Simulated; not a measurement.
# Electron–phonon scattering in CoAg in the L10 ordering, part 2 of 4

Each step names its level of theory.

So far. Step 2 (Relaxation): The largest force is now zero by symmetry and the largest stress component 0.046 GPa. Step 3 (Tight relaxation): The largest force is now zero by symmetry and the largest stress component 0.0092 GPa, small enough for phonons.

The structure was built from a prototype and need not be the compound's stable phase.

## Step 4: Phonons by linear response: q 2×2×1, k 6×6×4

Level of this step: DFT PBEsol, scalar-relativistic, plane waves, PAW.

Couplings are defined for a stable lattice alone, so phonons come first.

Contents of input.yaml:

```yaml
crystal:
  lattice:
    - [2.6379570869, 0.0, 0.0]
    - [0.0, 2.6379570869, 0.0]
    - [0.0, 0.0, 3.9367759495]
  atoms:
    - { symbol: Ag, position: [0.0, 0.0, 0.0] }
    - { symbol: Co, position: [0.5, 0.5, 0.5], spin: 1.97 }
kpoints:
  mp_grid: { grid: [6, 6, 4] }
hamiltonian:
  xc: pbesol
scf:
  occupations: { method: gaussian, width: 0.15 }
output:
  eigenvalues: true
  populations: true
magnetization:
  spin_polarized: true
phonons:
  method: dfpt
  qmesh: [2, 2, 1]
  temperatures: { t_max: 1000, t_step: 50 }
  qpath:
    path:
      - [[0.0, 0.0, 0.0], [0.0, 0.5, 0.0], [0.5, 0.5, 0.0], [0.0, 0.0, 0.0], [0.0, 0.0, 0.5], [0.0, 0.5, 0.5], [0.5, 0.5, 0.5], [0.0, 0.0, 0.5]]
      - [[0.0, 0.5, 0.0], [0.0, 0.5, 0.5]]
      - [[0.5, 0.5, 0.0], [0.5, 0.5, 0.5]]
    npoints: 10
```

Run with:

```sh
$ dft run input.yaml --threads 4 --pin off --max-ram 8192MiB --backend cpu --events-out ev --progress --plain --runs-dir out
```

Numbers of over 12 decimals in the logs are rounded to 6 here.

Log:

```text
[...]
Crystal: 2 atoms, lattice volume = 27.395 Å³
Basis set: ecut = 420 eV, 529 PW (Γ), exchange–correlation on 36×36×54 points (8 copies of the dense FFT grid, shifted against one another)
Bands: 23, of which v1, the nominal top of the filled ones, is band 18 counted from 1 (17 counted from 0)
Symmetry: 16 space group operations
[...]
k-points: 30 of 144
[...]
Starting moments: Σ|m| = 1.97 μB on 1 of 2 sites
[...]
SCF 1 converged in 12 iterations: F = -12614.266634 eV  dr2 = 1.36e-9
[...]
a single point of the input's cell can leave the moments in the input for a lower state (scf.lower_state_search): this run first made a single point of its cell. This run's own SCFs start from the density of the state that the single point found, with the moments in the input. The single point stayed on the moments in the input.
[...]
Stability of the state it starts from, as read at its close in the collinear treatment: not read negative (Ritz values of 1 − χ₀K, real part plus size of imaginary part, from 0.75 to 0.86, by its mixing steps under the symmetry group of the SCF that read it); its run was given moments
[...]
SCF iter   6: F=-12614.266634 eV  HF=-12614.266634 eV  |F-HF|=5.46e-12  |Δ(HF+E_count)|=    0.00e0  Δρ=1.62e-7 (↑5.33e-8 ↓1.62e-7)  dr2=5.83e-12  dr2_m=2.33e-12  M=1.671 μB ∫|m|=1.887 μB  ethr=1.00e-12  ⟨swp⟩=3.4  Hψ=5121  notcnv=0
SCF 2 converged in 6 iterations: F = -12614.266634 eV  dr2 = 5.83e-12
phonons: the bands overlap, so this run is a metal and interpolates without the dipole-dipole term. If the crystal is really an insulator or semiconductor, its LO-TO splitting is missing
NSCF: frozen V_eff on 30 k-points
WARN: eigensolver did not converge in 4 slots of this pass, the one above among them; of largest residual over every band (σ=↓ k=20): 1 band(s) unlocked (lowest unlocked band 22, counted from 0; max residual 3.29e-2 eV among the unlocked bands, 3.29e-2 eV over every band); of lowest unlocked band (σ=↑ k=11): band 22
[...]
DFPT response loops at q = (0, 0, 0) (fractional): preconditioner auto → Kerker (q_TF=auto, 2.855 Å⁻¹) (partly filled bands, converged f_vac=0.000); β = 1.00, the filter's whole step (`scf.mixing.beta` (0.30) is not read by the response loops under this deck's `scf.mixing.preconditioner`; to damp them name `kerker` or `kerker_dos`, under which they read `scf.mixing.beta`, and type it under 1.00, their step now; both keys bind the ground state too); Broyden in place of MSR1
[...]
SCF converged after 6 iterations
Magnetization: 1.6707 μB (18.8353 up, 17.1647 down)
Absolute magnetization: 1.8901 μB (∫|ρ↑−ρ↓|, with the PAW one-centre terms)
[...]
Per-site moments (μB) at R_I (Å): [(0.019359, 1.088157), (1.728380, 1.088157)]
Free energy (F): -12614.266634 eV
[...]
Internal energy: -12614.234219 eV  (E = F + TS)
E sigma→0 (E₀):  -12614.250427 eV
Entropy (-TS):   -0.032415 eV (-16.208 meV/atom)
Fermi energy:    18.334950 eV
[...]
--- Band table (eV; the first three rows and the last of 60) ---
  k-point 0 ↑: bands = [... 14 lower, 15.3251, 16.1298, 16.8888, 17.0020, 17.0020, 19.3151, 25.4620, 31.1651, ... 1 higher]
  k-point 1 ↑: bands = [... 14 lower, 15.2206, 15.6907, 16.7488, 16.7488, 16.8577, 17.0691, 28.9235, 32.2704, ... 1 higher]
  k-point 2 ↑: bands = [... 14 lower, 15.0598, 15.1133, 16.1936, 16.4795, 16.4795, 16.8257, 33.4842, 35.0539, ... 1 higher]
  k-point 29 ↓: bands = [... 14 lower, 16.7504, 16.7504, 18.1131, 19.2291, 25.2293, 25.2293, 25.3070, 25.3070, ... 1 higher]
--- Phonons (Γ-DFPT): 4 representative perturbations + reference (Σ response iterations 12) ---
  ASR residual: 1.035e-4 → 0.000e0 eV/Å²; symmetrization residual: 2.630e-5 eV/Å²
  ASR residual per site (eV/Å²): 7.26e-5 1.03e-4
  Γ frequencies (cm⁻¹): 0.00 0.00 0.00 151.58 151.58 229.83
--- Phonons (arbitrary-q DFPT): 3 irreducible q on the 2×2×1 mesh ---
  q = [0.0000, 0.0000, 0.0000] (star 1, of the zone-centre solve; hermiticity 7.11e-6, symmetrization 4.36e-12): -0.00 -0.00 -0.00 151.58 151.58 229.83
  q = [0.0000, -0.5000, 0.0000] (star 2, 6 solved perturbations on 48 of 144 k-point pairs; hermiticity 2.62e-13, symmetrization 1.55e-14): 80.63 119.39 123.81 128.82 198.81 243.96
  q = [-0.5000, -0.5000, 0.0000] (star 1, 4 solved perturbations in 156 linear systems a pass and spin channel, the states on 48 of 144 k-point pairs; hermiticity 2.06e-6, symmetrization 4.74e-13): 69.94 69.94 112.14 207.84 238.38 238.38
  sum rule: each row above includes the acoustic sum rule's correction from the zone centre's row sums; it moved no ω² by more than (0.69 cm⁻¹)²
  mesh force constants: q→R imaginary residual 3.04e-47; ASR residual 1.035e-4 → 0.000e0 eV/Å²; symmetrization residual 5.329e-15 eV/Å²
  interpolated dispersion: 93 rows × 6 modes
  density of states and harmonic sums: on the 24×24×16 q-mesh, interpolated from the force constants of a 2×2×1 supercell (no non-analytic term)
  largest difference from the sums on the solved wave vectors: F 1.24e-1 eV, S 1.89e-4 and C_V 6.46e-5 eV/K
  zero-point energy: 0.054564 eV/cell   skipped modes (ω ≤ 0): 3   left out of the sums: 5.43e-5 of the cell's modes: C_V's classical limit lies that fraction below 3 k_B per atom; for a crystal, a wire or a layer, F and S can be off by more, and a phonons.interpolated_qmesh denser along its periods is the remedy for the sampling
--- Löwdin populations: 2 sites ---
  site symbol       q [e]    m [muB]
     0     Ag     18.7736     0.0328
     1     Co     16.8073     1.7195
  spilling = 0.011642 (of n_electrons = 36.000000)
```

Run time: 20 s. Hardware: 4 threads of Arm Neoverse V2, shared host; peak memory 0.57 GiB.

The column dr2 measures how far the density is from self-consistency, as an energy; F and HF (Harris–Foulkes) agree once it is small.

Numbers from this step:

```yaml
magnetization: 1.671 μB
absolute_magnetization: 1.890 μB
site_moments: 0.01936, 1.728 μB
zero_point_energy: 0.05456 eV/cell
share_of_imaginary_modes_in_the_plain_interpolation_between_solved_wavevectors: 0
highest_frequency_solved_or_plainly_interpolated: 244 cm⁻¹
debye_temperature_second_moment: 289 K
```

Solved on the 2×2×1 mesh alone; all other wavevectors are interpolated, and an axis with one point has no dispersion of its own. Phonon branches along the path, in cm⁻¹:

```csv
point,branch 1,branch 2,branch 3,branch 4,branch 5,branch 6
Γ,0,0,0,152,152,230
halfway,49,83,111,140,191,218
X,81,119,124,129,199,244
halfway,91,98,121,183,203,241
M,70,70,112,208,238,238
halfway,87,103,114,179,194,211
Γ,0,0,0,152,152,230
halfway,55,55,83,141,141,214
Z,90,90,122,122,137,185
halfway,86,121,123,133,184,192
R,81,119,124,129,199,244
halfway,105,108,121,174,203,238
A,88,88,112,208,232,232
halfway,114,114,127,179,179,198
Z,90,90,122,122,137,185
jump to X,81,119,124,129,199,244
halfway,81,119,124,129,199,244
R,81,119,124,129,199,244
jump to M,70,70,112,208,238,238
halfway,80,80,112,208,235,235
A,88,88,112,208,232,232
```

The phonon branches as a text plot (rows in cm⁻¹):

```
    239 |     *********                 ******           *******
    229 |**         *  *    ****              ***               *
    219 |  * *     *    *  *    *      *      *  *
    208 |   **    *********           *     *******          ****
    198 |     ****       **      *    ******       **    ****
    188 |                         ****               ****
    178 |  *      *       *                 *
    168 |                  *
    158 |**                 **       *              *
    147 |***     *         ******          *
    137 |   *                    *****               ****
    127 |    *****                * ********       **    ****
    117 |   ***** ******* *      * **************** *************
    107 |    *   *       **               ***     **
     97 |  **   ***     *  *       *         **  *     *
     86 |         **   ****       ******       **       *      **
     76 |     **   ** **         *      **               ******
     66 |  * *       *     **   *
     56 | * *               *
     46 |                   *   *
     36 | **                 * *
     25 |*                   * *
     15 |**
      5 |*                    *
         Γ     X     M        Γ   Z      R     A       Z|X R|M  A
```

Lowest modes at the softest wavevector of the mesh. Modes at q = (0.500, 0.500, 0.000), with each element's share of the kinetic energy:

```csv
mode,frequency (cm⁻¹),Ag %,Co %
1,69.9,6,94
2,69.9,6,94
3,112.1,100,0
4,207.8,0,100
5,238.4,94,6
6,238.4,94,6
```

Displacements in mode 2 (69.9 cm⁻¹), the largest set to 1, in the home cell:
```
Ag1 -0.18 -0.07  0.00
Co2 -0.37 -1.00  0.00
```

Displacements in mode 6 (238.4 cm⁻¹), the largest set to 1, in the home cell:
```
Ag1  0.00  1.00  0.00
Co2 -0.33  0.00  0.00
```

Among the solved wavevectors the lowest mode, translations apart, is 69.9 cm⁻¹, so these are real on this k mesh.

(Part 2 of 4 ends here.)

[Logs are printed without paths, hosts, clocks, repeated set-up lines and the standing remarks that a program may print on its own settings, such as how far it seeks lower states.]

[Hosts, paths, dates, database ids (printed as entryN), source tags and the programs' standing remarks are cut or masked in the printed files.]
